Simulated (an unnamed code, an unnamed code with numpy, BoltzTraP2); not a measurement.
# Strain and the band edges of CsKH2 (invented, alpha-NaFeO2 type), part 2 of 2

Wanted: volume and shear deformation potentials of CsKH2 (invented, alpha-NaFeO2 type), with elastic constants from the same runs. The cell was relaxed beforehand at this level; its volume lies 3.5 % under that of the starting entry.

unnamed code; DFT LDA, scalar-relativistic, plane waves, PAW.

So far. Step 5 (Strained cell: uniform, -0.5 %): The pressure is 0.22 GPa.

## Step 8: Strained cell: along z, +0.5 % (continued)

From the run's Fermi level; bands 1 to 10 are filled. Levels at the listed points:

```tsv
k1	k2	k3	band 8 (eV)	band 9 (eV)	band 10 (eV)	band 11 (eV)	band 12 (eV)	band 13 (eV)
0	0.5	0.5	-8.98	-2.295	-1.137	0.9995	2.58	4.203
0.5	0	0.5	-8.98	-2.295	-1.137	0.9995	2.58	4.203
0.5	0.5	0	-8.98	-2.295	-1.137	0.9995	2.58	4.203
0	0	0	-8.658	-3.339	-0.9995	1.107	4.155	4.155
0	0	0	-8.658	-3.339	-0.9995	1.107	4.155	4.155
```

## Step 9: Strained cell: along z, -0.5 %

The opposite sign, so that central differences cancel the even orders.

The cell differs from the one that the last finished run ended in (a 7.231 → 7.166 Å, b 7.231 → 7.166 Å, c 7.231 → 7.166 Å, α 32.5 → 32.8°, β 32.5 → 32.8°, γ 32.5 → 32.8°).

The input, input.yaml:

```yaml
crystal:
  lattice:
    - [2.0240506638, 1.1685861956, 6.7744716672]
    - [-2.0240506638, 1.1685861956, 6.7744716672]
    - [0.0, -2.3371723912, 6.7744716672]
  atoms:
    - { symbol: K, position: [1.0, 0.0, 0.0] }
    - { symbol: Cs, position: [0.5, 0.5, 0.5] }
    - { symbol: H, position: [0.2593434928, 0.2593434928, 0.2593434928] }
    - { symbol: H, position: [0.7406565072, 0.7406565072, 0.7406565072] }
kpoints:
  mp_grid: { grid: [6, 6, 6] }
hamiltonian:
  xc: lda
scf:
  occupations: { method: gaussian, width: 0.01 }
  n_extra_bands: 7
output:
  forces: true
  stress: true
  eigenvalues: true
  eigenstates:
    kpoints:
      - [0.0, 0.5, 0.5]
      - [0.5, 0.0, 0.5]
      - [0.5, 0.5, 0.0]
      - [0.0, 0.0, 0.0]
      - [0.0, 0.0, 0.0]
  write_potential: true
  volumetric_format: npy
relax:
  adjacent_minimum: "off"
  f_tol: 0.002
  max_steps: 30
```

Launch:

```console
$ dft run input.yaml --threads 2 --pin off --max-ram 5120MiB --backend cpu --events-out ev --progress --plain --runs-dir out
```

Numbers of over 12 decimals in the logs are rounded to 6 here.

Log:

```text
[...]
Crystal: 4 atoms, lattice volume = 96.141 Å³
Basis set: ecut = 420 eV, 1889 PW (Γ), FFT grids on a1−a2, a2, −a2+a3
Bands: 17, of which v1, the nominal top of the filled ones, is band 10 counted from 1 (9 counted from 0)
Symmetry: 12 space group operations
[...]
k-points: 32 of 216
[...]
--- Relaxed structure (3 steps of the walk, 3 accepted, 0 SCFs on fresh bases) ---
  F+E_penalty+E_count = -7033.22659248 eV   max|allowed force component| = 2.009e-5 eV/Å
  atoms:
    - { symbol: K, position: [1.0, 0.0, 0.0] }
    - { symbol: Cs, position: [0.5, 0.5, 0.500000] }
    - { symbol: H, position: [0.259441, 0.259441, 0.259441] }
    - { symbol: H, position: [0.740559, 0.740559, 0.740559] }
[key lines of the parts left out:]
SCF converged after 4 iterations
Free energy (F): -7033.226592 eV
Fermi energy:    4.521683 eV
P = ⅓ Tr σ = 0.0736 GPa (0.736 kbar)
```

It took 3.9 s on 2 threads of Arm Neoverse V2, shared host; peak memory 0.37 GiB.

From the run's Fermi level; bands 1 to 10 are filled. Levels at the listed points:

```tsv
k1	k2	k3	band 8 (eV)	band 9 (eV)	band 10 (eV)	band 11 (eV)	band 12 (eV)	band 13 (eV)
0	0.5	0.5	-8.982	-2.326	-1.143	0.9814	2.57	4.245
0.5	0	0.5	-8.982	-2.326	-1.143	0.9814	2.57	4.245
0.5	0.5	0	-8.982	-2.326	-1.143	0.9814	2.57	4.245
0	0	0	-8.66	-3.364	-0.9814	1.103	4.131	4.131
0	0	0	-8.66	-3.364	-0.9814	1.103	4.131	4.131
```

## Step 10: Deformation potentials

Levels of different cells share no zero. Differences between bands need none; single edges are taken against a deep semicore band.

This step: DFT LDA, scalar-relativistic, plane waves, PAW (unnamed code with numpy post-processing).

Numbers from this step:

```
modulus for uniform scaling (Voigt)     : 14.2 GPa
conduction volume potential             : 2.204 eV, from the deepest semicore band
valence volume potential                : 0.122 eV, from the deepest semicore band
longitudinal constants                  : 24.9, 24.9, 26.3 GPa, along x, y and z of the run's Cartesian frame, ions relaxed
effective acoustic potentials           : 2.22, 1.7 eV, electrons and holes, as the scattering model takes them: the volume part, with a shear part where a uniaxial potential or b and d were obtained; below cubic symmetry the r.m.s. over the strain directions that were run, each counted once
bulk modulus                            : 14.1 GPa
volume deformation potential of the gap : 2.082 eV, dE_gap/dlnV
pressure coefficient of the gap         : -139.1 meV/GPa
```

Central differences at +-0.005; hydro per unit volume strain; mean over a degenerate set; potential at the nuclei: smooth potential under a Gaussian of 0.2 Å, mean over atoms; neither reference gives absolute potentials. Deformation, by row:

```tsv
strain	band	point	kx (Å⁻¹)	ky (Å⁻¹)	kz (Å⁻¹)	dE/d(strain), from the electrostatic potential at the nuclei (eV)	the same from the deepest semicore band (eV)	lowest branch less the mean (eV)	highest branch less the mean (eV)
hydro	conduction	F	0.776	0.448	-0.308	-	2.204	-	-
hydro	conduction	Γ	0	0	0	-	1.49	-	-
hydro	valence	Γ	0	0	0	-	0.122	-	-
xx	conduction	F	0.776	0.448	-0.308	-	2.931	-	-
xx	conduction	F	0	-0.896	-0.308	-	2.136	-	-
xx	conduction	Γ	0	0	0	-	2.35	-	-
xx	valence	Γ	0	0	0	-	1.312	-	-
zz	conduction	F	0.776	0.448	-0.308	-	1.603	-	-
zz	conduction	Γ	0	0	0	-	0.125	-	-
zz	valence	Γ	0	0	0	-	-2.021	-	-
```

One per cent more volume, by uniform scaling, moves the gap of 1.98 eV by +21 meV.

## Step 11: Outcome

```
modulus for uniform scaling (Voigt)     : 14.2 GPa
conduction volume potential             : 2.204 eV, from the deepest semicore band
valence volume potential                : 0.122 eV, from the deepest semicore band
longitudinal constants                  : 24.9, 24.9, 26.3 GPa, along x, y and z of the run's Cartesian frame, ions relaxed
effective acoustic potentials           : 2.22, 1.7 eV, electrons and holes, as the scattering model takes them: the volume part, with a shear part where a uniaxial potential or b and d were obtained; below cubic symmetry the r.m.s. over the strain directions that were run, each counted once
bulk modulus                            : 14.1 GPa
volume deformation potential of the gap : 2.082 eV, dE_gap/dlnV
pressure coefficient of the gap         : -139.1 meV/GPa
```

**Reading.** The gap changes by 2.08 eV per unit of uniform volume strain, and by -139 meV per GPa of hydrostatic pressure. Uniform shrinking of the cell narrows the gap. Differences between bands need no reference. Shifts of a single edge depend on the reference, and the one used here is not absolute. Spin–orbit coupling is left out, which can shift and split bands of the heavier elements. The structure was built on a prototype and is not known to exist; its stability against other structures was not tested. Below cubic symmetry pressure strains the axes unequally, so the pressure coefficient is built from the potentials along the axes and differs from −a/B.

[Launcher and loader lines and one remark on files are left out of these logs.]

[Logs are printed without paths, hosts, clocks, repeated set-up lines and the standing remarks that a program may print on its own settings, such as how far it seeks lower states.]

[Hosts, paths, dates, database ids (printed as entryN), source tags and the programs' standing remarks are cut or masked in the printed files.]
